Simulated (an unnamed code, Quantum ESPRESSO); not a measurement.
# ZrN(001), 4 layers against a metal electrode: the electrode's level over the Fermi level at a withheld member of a series

Method. Quantum ESPRESSO 7.5, PBE, GBRV ultrasoft. The slab is relaxed neutral, then held. ESM with bc3: vacuum below and a metal electrode about 6 Å above the top atoms. Cold smearing of 0.02 Ry. Charges are set per cell from the starting area. The slabs take the lattice constants of the bulk relaxed by the same program. The series steps the charge of the slab (positive: electrons removed).

| charge of the slab | electrode's level over the Fermi level (eV) |
| --- | --- |
| 1 ×10¹³ e/cm² | 2.951 |
| 2 ×10¹³ e/cm² | 3.761 |
| 3 ×10¹³ e/cm² | 4.590 |
| 6 ×10¹³ e/cm² | 7.144 |
| 7 ×10¹³ e/cm² | 8.011 |
| 8 ×10¹³ e/cm² | 8.883 |

To predict: What is the electrode's level over the Fermi level at 4.5 ×10¹³ e/cm²?

By hand: The rows at 3 ×10¹³ e/cm² and 6 ×10¹³ e/cm² give a slope of (7.144 − (4.590))/(6 − (3)) = 0.8513, so a straight line gives 5.867 eV. A parabola through these and the row at 2 ×10¹³ e/cm² gives 5.854 eV.

What the calculation gave: 5.857 eV. The line misses by +0.010 and the parabola by −0.003 eV. Both misses are under 5 % of the step from the nearer row.

Caveats: Vacuum fills the gap; ions don't answer the charge; added electrons can spill towards the electrode at the most negative charges. Members without a usable value, or on the other side of zero field or charge, are not listed.

Measured cost of this study's runs, whether or not they are used above (Quantum ESPRESSO's pw.x, SCF, PBE, ZrN, 8 atoms, k-mesh 8×8×1, cutoff 40 Ry): 10 runs, 45 to 87 s each, on 4 MPI ranks of AMD EPYC 9R14 (Zen 4), shared host.
